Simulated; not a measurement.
## Band gap of MoSSe/MoSSe (bilayer of trigonal-prismatic sheets) from density functionals to GW

What gap does each level of theory give for MoSSe/MoSSe (bilayer of trigonal-prismatic sheets), and in what time?

Program: an electronic-structure code. Level of theory: density functionals, hybrids and G0W0, plane waves, PAW. Results are calculated unless marked as measured.

**1. The structure**

The cell holds 6 atoms: 2 Mo, 2 S and 2 Se. Cell: a = 3.217 Å, b = 3.217 Å, c = 41.900 Å, α = 90.0°, β = 90.0°, γ = 120.0°. Regions: layer 1 (MoSSe), 3 atoms (1 Mo, 1 S and 1 Se); layer 2 (MoSSe), 3 atoms (1 Mo, 1 S and 1 Se). Vacuum lies along c.

The structure was relaxed with PBE-D3(BJ). The runs that relaxed it are not among those shown. The Coulomb interaction is cut off across the vacuum.

The logs state that the PAW files were generated under PBE.

**2. PBE on the 9×9×1 mesh**

Levels along a band path and on the mesh show where this functional puts the band edges.

This step: DFT, PBE, plane waves, PAW; PAW set soft_1.

input.yaml

```yaml
crystal:
  lattice:
    - [3.216814335, 0.0, 0.0]
    - [-1.6084071675, 2.7858429333, 0.0]
    - [0.0, 0.0, 41.9]
  atoms:
    - { symbol: Mo, position: [0.3333333333, 0.6666666667, 0.4295012401] }
    - { symbol: S, position: [0.6666666667, 0.3333333333, 0.4660014567] }
    - { symbol: Se, position: [0.6666666667, 0.3333333333, 0.388706206] }
    - { symbol: Mo, position: [0.6666666667, 0.3333333333, 0.5705244243] }
    - { symbol: S, position: [0.0, 0.0, 0.5339944824] }
    - { symbol: Se, position: [0.0, 0.0, 0.611293794] }
  periodic: [true, true, false]
kpoints:
  mp_grid: { grid: [9, 9, 1] }
  band_path:
    path:
      - [0, 0, 0]
      - [0.5, 0, 0]
      - [0.3333333333333, 0.3333333333333, 0]
      - [0, 0, 0]
    npoints: 10
hamiltonian:
  xc: pbe
  pseudopotentials: { kind: paw, paw: { folder: soft_1 } }
scf:
  occupations: { method: fermi_dirac, width: 0.02 }
  n_extra_bands: 6
output:
  eigenvalues: true
  write_density: true
  write_potential: true
  elf: true
  volumetric_format: npy
```

Started as:

```bash
> dft run input.yaml --threads 4 --pin off --max-ram 17510MiB --backend cpu --events-out ev --progress --plain --runs-dir out
```

Numbers of over 12 decimals in the logs are rounded to 6 here.

The program printed:

```text
scf.n_extra_bands = 6 over 36 filled bands (N_el = 72.0): the run solves 42 bands
Engine: dft, x86_64-unknown-linux-gnu
Pseudopotentials: kind: paw
Pseudopotential: Mo, paw, valence charge 14, recommended cutoff 420 eV (normal), soft_1/Mo.paw
Pseudopotential: S, paw, valence charge 6, recommended cutoff 420 eV (normal), soft_1/S.paw
Pseudopotential: Se, paw, valence charge 16, recommended cutoff 420 eV (normal), soft_1/Se.paw
Functional definition: PBE
  parameter kappa = 0.804
  parameter beta = 0.066725
  exchange = pbe_x(kappa = kappa, mu = beta*pi^2/3)
  correlation = pbe_c(beta = beta)
Crystal: 6 atoms, lattice volume = 375.489 Å³
Basis set: ecut = 420 eV, 7461 PW (Γ)
Bands: 42, of which v1, the nominal top of the filled ones, is band 36 counted from 1 (35 counted from 0)
Symmetry: 6 space group operations
Space group: P3m1 (ITA 156), of the structure as read, at distance tolerance 7.2e-5 Å
k-points: 12 of 81 (time reversal used)
Non-local potential: Mo, projectors of the file, l = 0: 3, l = 1: 2, l = 2: 2, l = 3: 1
Non-local potential: S, projectors of the file, l = 0: 2, l = 1: 2, l = 2: 1
Non-local potential: Se, projectors of the file, l = 0: 2, l = 1: 2, l = 2: 3, l = 3: 1
PAW form: soft (Blöchl's): semilocal exchange-correlation on the pseudo side does not see the compensation charge
PAW one-centre angular grid: Mo, 590 points (default); XC on 64 Gauss nodes
PAW one-centre angular grid: S, 110 points (default); XC on 64 Gauss nodes
PAW one-centre angular grid: Se, 590 points (default); XC on 64 Gauss nodes
Initial density: superposition of atomic densities (neutral atoms: chi_scale 0, normalization atom)
Initial wavefunctions: pseudopotential atomic-orbital guess
Functional: x = pbe(κ = 0.804, μ = 0.219515), c = pbe(β = 0.066725)
SCF iter   1: F=—  HF=-22661.415648 eV  |F-HF|=—  |Δ(HF+E_count)|=         —  Δρ=4.31e-2  dr2=1.09e1  ethr=3.10e-3  ⟨swp⟩=16.8  Hψ=3322  notcnv=0
preconditioner: auto → Resta (q_TF=auto, 2.072 Å⁻¹)  ε∞=2.9  [insulator: Δε(μ)=1.163 eV  Ē_g=8.350 eV  σ=0.020 eV  W_gap=1.00  n_scr=26 (ndim 8)  ℏωp=11.5 eV  f_vac=0.686  D(μ)=0.00/eV (n_scr^D=0)  ε∞_Penn≈2.9  vacuum switching on, ρ_ref=5.1e-3 e/Å³]
SCF iter   2: F=—  HF=-22660.067595 eV  |F-HF|=—  |Δ(HF+E_count)|=    1.35e0  Δρ=2.62e-2  dr2=8.19e0  ethr=3.10e-3  ⟨swp⟩=4.6  Hψ=1396  notcnv=0  defer=20
preconditioner: auto → LDOS  [insulator: Δε(μ)=0.150 eV  Ē_g=7.324 eV  σ=0.020 eV  W_gap=0.95  n_scr=26 (ndim 8)  ℏωp=11.5 eV  f_vac=0.686  D(μ)=0.08/eV (n_scr^D=2)  ε∞_Penn≈3.5  β→1.0]
SCF iter   3: F=—  HF=-22659.389264 eV  |F-HF|=—  |Δ(HF+E_count)|=   6.78e-1  Δρ=1.33e-2  dr2=2.86e0  ethr=3.10e-3  ⟨swp⟩=4.8  Hψ=1153  notcnv=0  defer=13
SCF iter   4: F=—  HF=-22659.086518 eV  |F-HF|=—  |Δ(HF+E_count)|=   3.03e-1  Δρ=6.06e-3  dr2=1.17e0  ethr=3.10e-3  ⟨swp⟩=3.0  Hψ=761  notcnv=0  defer=19
SCF iter   5: F=—  HF=-22658.998811 eV  |F-HF|=—  |Δ(HF+E_count)|=   8.77e-2  Δρ=3.34e-3  dr2=1.82e-1  ethr=1.62e-3  ⟨swp⟩=3.8  Hψ=907  notcnv=0  defer=19
SCF iter   6: F=—  HF=-22658.989105 eV  |F-HF|=—  |Δ(HF+E_count)|=   9.71e-3  Δρ=1.31e-3  dr2=3.27e-2  ethr=2.53e-4  ⟨swp⟩=2.9  Hψ=786  notcnv=0  defer=19
SCF iter   7: F=—  HF=-22658.987140 eV  |F-HF|=—  |Δ(HF+E_count)|=   1.96e-3  Δρ=3.99e-4  dr2=2.68e-3  ethr=4.54e-5  ⟨swp⟩=3.3  Hψ=830  notcnv=0  defer=19
SCF iter   8: F=—  HF=-22658.987043 eV  |F-HF|=—  |Δ(HF+E_count)|=   9.75e-5  Δρ=2.43e-4  dr2=2.35e-4  ethr=3.72e-6  ⟨swp⟩=3.1  Hψ=939  notcnv=0  defer=19
SCF iter   9: F=—  HF=-22658.987046 eV  |F-HF|=—  |Δ(HF+E_count)|=   3.38e-6  Δρ=1.16e-4  dr2=1.07e-4  ethr=3.27e-7  ⟨swp⟩=3.3  Hψ=1000  notcnv=0  defer=19
SCF iter  10: F=—  HF=-22658.987039 eV  |F-HF|=—  |Δ(HF+E_count)|=   7.12e-6  Δρ=4.93e-5  dr2=9.86e-6  ethr=1.49e-7  ⟨swp⟩=3.1  Hψ=756  notcnv=0  defer=17
SCF iter  11: F=—  HF=-22658.987047 eV  |F-HF|=—  |Δ(HF+E_count)|=   8.48e-6  Δρ=1.77e-5  dr2=9.96e-7  ethr=1.37e-8  ⟨swp⟩=2.9  Hψ=907  notcnv=0  defer=17
SCF iter  12: F=—  HF=-22658.987048 eV  |F-HF|=—  |Δ(HF+E_count)|=   2.83e-7  Δρ=6.90e-6  dr2=3.19e-7  ethr=1.38e-9  ⟨swp⟩=3.5  Hψ=1153  notcnv=0  defer=17
SCF iter  13: F=-22658.987048 eV  HF=-22658.987048 eV  |F-HF|=5.59e-8  |Δ(HF+E_count)|=   4.45e-8  Δρ=3.20e-6  dr2=7.31e-8  ethr=1.39e-10  ⟨swp⟩=13.7  Hψ=2243  notcnv=0
SCF 1 converged in 13 iterations: F = -22658.987048 eV  dr2 = 7.31e-8
[...]
NSCF: frozen V_eff on 31 k-points
WARN: The output density's exchange-correlation potential varies sharply where the density is thin. Do not read a vacuum level from v_tot or v_xc, or from such a field of the output density. On a cell that repeats whose density bears no net charge and no dipole along the vacuum's axis use v_es (v_loc + v_h of the components); under efield.dipole_correction with no amplitude use v_es + v_field, which holds any externa [...]
SCF converged after 13 iterations
Free energy (F): -22658.987048 eV
Harris-Foulkes:  -22658.987048 eV  (|F-HF|=5.59e-8)
Internal energy: -22658.987048 eV  (E = F + TS)
E sigma→0 (E₀):  -22658.987048 eV
Fermi energy:    -4.068515 eV
--- Per-component energies (eV) ---
  E_band       = -2166.789043
  E_kinetic    = 1279.733924
  E_local      = -335611.614710  (includes V_loc(G=0)·N_el)
  E_nonlocal   = -343.113308
  E_hartree    = 167005.053903
  E_xc         = -702.077836
  E_vxc        = -787.853135  (∫ρ·V_xc dr)
  E_paw        = -11900.406423  (= ΣΔE_a)
  E_vpaw       = -714.005852  (= ΣTr[D̂ρ^β])
  E_aug_tail   = -0.000640  (compensation charges beyond the density's cutoff)
  E_ewald      = 157613.438043
  E_smearing   = -0.000000  (= −TS)
  E_closure    = 0.000000  (closes the sum)
  Σ components = -22658.987048   (vs F -22658.987048, Δ=0.00e0)
--- Band table (eV; the first three rows and the last of 12) ---
  k-point 0: bands = [... 32 lower, -6.3436, -6.3436, -5.6480, -4.4853, -2.4625, -2.4625, -2.2991, -2.2991, ... 2 higher]
  k-point 1: bands = [... 32 lower, -6.3807, -6.2601, -5.6574, -4.8196, -2.7510, -2.6733, -2.5769, -2.4471, ... 2 higher]
  k-point 2: bands = [... 32 lower, -6.6666, -6.4761, -5.9157, -5.6167, -3.3936, -3.1625, -2.8538, -2.6752, ... 2 higher]
  k-point 11: bands = [... 32 lower, -7.4746, -7.2850, -5.2901, -5.1937, -3.6187, -3.5316, -2.5088, -2.4665, ... 2 higher]
```

It took 19 s on 4 threads of Intel Xeon Platinum 8375C at 2.90GHz (Ice Lake), shared host; peak memory 0.87 GiB.

In the SCF lines HF is the Harris–Foulkes energy and dr2 the Hartree energy of the density residual, in eV; the loop may stop once dr2 is under the threshold and the program's other checks hold. Hψ counts applications of the Hamiltonian.

Numbers from this step:

| Item | Value |
| --- | --- |
| filled bands | 36 |
| gap | 0.8312 eV |
| valence top at | Γ |
| conduction bottom at | k = (0.167, 0.167, 0.000) |
| least direct gap | 1.575 eV |
| cell height | 41.90 Å |
| thickness between outer atoms | 9.326 Å |
| ionisation potential (top face) | 4.439 eV |
| electron affinity (top face) | 3.608 eV |

Over mesh and path the gap is 0.831 eV, from k = Γ to k = (0.167, 0.167, 0.000). The least direct gap found is 1.575 eV, at k = (0.333, 0.333, 0.000). On the 9×9×1 mesh alone the same run gives 0.867 eV, so that mesh misses an edge of PBE: 0.867 − 0.831 = +0.036 eV. The program's warnings for this run: xc potential rough in thin density.

**3. PBE+SOC on the 9×9×1 mesh**

This run has two-component orbitals with spin-orbit coupling.

This step: DFT, PBE with spin-orbit coupling, plane waves, PAW; PAW set soft_1.

Changes to input.yaml since step 2:

```diff
@@ -17,18 +17,17 @@
     path:
-      - [0, 0, 0]
-      - [0.5, 0, 0]
-      - [0.3333333333333, 0.3333333333333, 0]
-      - [0, 0, 0]
-    npoints: 10
+      - [0.0, 0.0, 0.0]
+      - [0.5, 0.0, 0.0]
+      - [0.3333333333, 0.3333333333, 0.0]
+      - [0.1666666667, 0.1666666667, 0.0]
+    npoints: 1
 hamiltonian:
   xc: pbe
-  pseudopotentials: { kind: paw, paw: { folder: soft_1 } }
+  pseudopotentials: { kind: paw_fr, paw: { folder: soft_1 } }
 scf:
   occupations: { method: fermi_dirac, width: 0.02 }
-  n_extra_bands: 6
+  n_extra_bands: 12
+magnetization:
+  noncollinear: true
+  spin_orbit: true
 output:
   eigenvalues: true
-  write_density: true
-  write_potential: true
-  elf: true
-  volumetric_format: npy
```

The program printed:

```text
[...]
non-collinear run that drives no moment, with spin-orbit: no starting moment large enough to seed its density (crystal.atoms[].spin), no starting occupations that ask for one, no magnetisation constraint and no magnetic field, so the semilocal B_xc is pinned to zero
Crystal: 6 atoms, lattice volume = 375.489 Å³
Basis set: ecut = 420 eV, 7461 PW (Γ)
Bands: 84, of which v1, the nominal top of the filled ones, is band 72 counted from 1 (71 counted from 0)
Symmetry: 6 space group operations + 6 with time reversal
[...]
k-points: 12 of 81 (time reversal used)
Projection manifold: j_resolved (fully-relativistic pseudo-atomic orbitals)
[...]
SCF iter   1: F=—  HF=-22664.097910 eV  |F-HF|=—  |Δ(HF+E_count)|=         —  Δρ=4.31e-2  dr2=1.09e1  dr2_m=0.00e0 (ungated)  ethr=3.10e-3  |M|=0.00e0 ∫|m|=0.00e0 μB  |m|>n=0.0e0 m-floor=0.0e0 τ_xc=0.0e0  β_m=0.30  ⟨swp⟩=12.2  Hψ=6644  notcnv=0
[...]
site 1: m = (+0.0000, +0.0000, +0.0000) μB, |m| = 0.0000 μB  (R = 0.99 Å)
  site 2: m = (+0.0000, +0.0000, +0.0000) μB, |m| = 0.0000 μB  (R = 1.04 Å)
  site 3: m = (+0.0000, +0.0000, +0.0000) μB, |m| = 0.0000 μB  (R = 0.99 Å)
  site 4: m = (+0.0000, +0.0000, +0.0000) μB, |m| = 0.0000 μB  (R = 0.99 Å)
  site 5: m = (+0.0000, +0.0000, +0.0000) μB, |m| = 0.0000 μB  (R = 1.04 Å)
Free energy (F): -22661.662877 eV
[...]
Internal energy: -22661.662877 eV  (E = F + TS)
E sigma→0 (E₀):  -22661.662877 eV
Fermi energy:    -4.064907 eV
[...]
--- Band table (eV; the first three rows and the last of 12) ---
  k-point 0: bands = [... 68 lower, -5.6320, -5.6320, -4.4795, -4.4795, -2.5029, -2.5029, -2.4286, -2.4286, ... 8 higher]
  k-point 1: bands = [... 68 lower, -5.6483, -5.6435, -4.8164, -4.8126, -2.7716, -2.7559, -2.6892, -2.6775, ... 8 higher]
  k-point 2: bands = [... 68 lower, -5.9136, -5.9022, -5.6179, -5.6049, -3.3958, -3.3844, -3.1634, -3.1533, ... 8 higher]
  k-point 11: bands = [... 68 lower, -5.3687, -5.2719, -5.2014, -5.1045, -3.6241, -3.6107, -3.5365, -3.5231, ... 8 higher]
[key lines of the parts left out:]
SCF converged after 12 iterations
Magnetization: |M| = 0.0000 μB,  M = (+0.0000, +0.0000, +0.0000) μB
```

Run time: 51 s. Hardware: 4 threads; peak memory 2.6 GiB; 3.2 min of CPU time.

Numbers from this step:

* gap: 0.8221 eV
* valence top at: Γ
* conduction bottom at: k = (0.167, 0.167, 0.000)
* least direct gap: 1.480 eV
* cell height: 41.90 Å
* thickness between outer atoms: 9.326 Å
* ionisation potential (top face): 4.433 eV
* electron affinity (top face): 3.611 eV

Over mesh and listed points the gap is 0.822 eV, from k = Γ to k = (0.167, 0.167, 0.000). The least direct gap found is 1.480 eV, at k = (0.333, 0.333, 0.000). On the 9×9×1 mesh alone the same run gives 0.855 eV, so that mesh misses an edge of PBE+SOC: 0.855 − 0.822 = +0.033 eV. PBE+SOC against PBE: 0.822 − 0.831 = −0.009 eV, with the same mesh, set of files (read in its fully relativistic form for the spin-orbit run) and cutoff, and both edges at the same k points. The spin-orbit run sees mesh and listed points alone, so its gap is an upper bound: the coupling can move an edge off these points, the more so as this crystal has no centre of inversion, and the change over the zone, its sign included where it is small, is not known.

**4. HSE06 on the 6×6×1 mesh**

HSE06 mixes in a quarter of exact exchange at short range.

This step: DFT, HSE06, plane waves, PAW; PAW set soft_1.

Changes to input.yaml since step 3:

```diff
@@ -14,3 +14,3 @@
 kpoints:
-  mp_grid: { grid: [9, 9, 1] }
+  mp_grid: { grid: [6, 6, 1] }
   band_path:
@@ -23,11 +23,12 @@
 hamiltonian:
-  xc: pbe
-  pseudopotentials: { kind: paw_fr, paw: { folder: soft_1 } }
+  xc: hse06
+  pseudopotentials: { kind: paw, paw: { folder: soft_1 } }
 scf:
-  occupations: { method: fermi_dirac, width: 0.02 }
-  n_extra_bands: 12
-magnetization:
-  noncollinear: true
-  spin_orbit: true
+  occupations: { method: fixed }
+  n_extra_bands: 6
 output:
   eigenvalues: true
+  write_density: true
+  write_potential: true
+  elf: true
+  volumetric_format: npy
```

The program printed:

```text
[...]
davidson cushion auto → on  (no smearing: the cushion is to keep the highest requested band from converging to the state above it; pin scf.eigensolver.cushion to override)
Crystal: 6 atoms, lattice volume = 375.489 Å³
Basis set: ecut = 420 eV, 7461 PW (Γ)
Bands: 42, of which v1, the nominal top of the filled ones, is band 36 counted from 1 (35 counted from 0)
Symmetry: 6 space group operations
[...]
k-points: 7 of 36 (time reversal used)
[...]
k-point 0: bands = [... 32 lower, -6.9039, -6.9039, -6.1372, -4.8926, -2.1673, -2.1673, -1.9921, -1.9921, ... 2 higher]
  k-point 1: bands = [... 32 lower, -7.1032, -6.9303, -6.2532, -5.6818, -2.9424, -2.7874, -2.4008, -2.3816, ... 2 higher]
  k-point 2: bands = [... 32 lower, -6.9600, -6.8567, -6.8507, -6.6308, -3.0809, -2.9309, -2.8018, -2.7858, ... 2 higher]
  k-point 6: bands = [... 32 lower, -8.2569, -8.0622, -5.6929, -5.5957, -3.5498, -3.4640, -2.1950, -2.1522, ... 2 higher]
  the weakly bound empty levels are not read free of the cell's end (exact_exchange)
[key lines of the parts left out:]
Free energy (F): -22666.947419 eV
Fermi energy:    -4.892583 eV
```

Wall time 3.1 min (4 threads); peak memory 5.8 GiB; 11 min of CPU time.

This step gave:

| Property | Result |
| --- | --- |
| gap | 1.343 eV |
| valence top at | Γ |
| conduction bottom at | K |
| least direct gap | 2.046 eV |
| ionisation potential (top face) | 4.846 eV |
| electron affinity (top face) | 3.504 eV |
| exact-exchange fraction | 0.25 |

Over mesh and listed points the gap is 1.343 eV, from k = Γ to k = (0.333, 0.333, 0.000). The least direct gap found is 2.046 eV, at k = (0.333, 0.333, 0.000). HSE06 against PBE: 1.343 − 0.831 = +0.512 eV. The runs also differ in mesh (9×9×1 and 6×6×1), and the conduction bottom lies at another k point, so how much of this comes from the functional alone is not known. The program's warnings for this run: metallic iterate; xc potential rough in thin density.

(Continued in part 2 of 2.)

[Paths, hosts, dates, memory and timing lines, banners, echoed tables and standing remarks are left out of the program output.]

[Logs are printed without paths, hosts, clocks, repeated set-up lines and the standing remarks that a program may print on its own settings, such as how far it seeks lower states.]

[Runs of the session that timed out or met a known fault of the program may be left out.]

[Cells called generated may have been cut or substituted from an entry of the Crystallography Open Database or the Materials Project.]

[Hosts, paths, dates, database ids (printed as entryN), source tags and the programs' standing remarks are cut or masked in the printed files.]
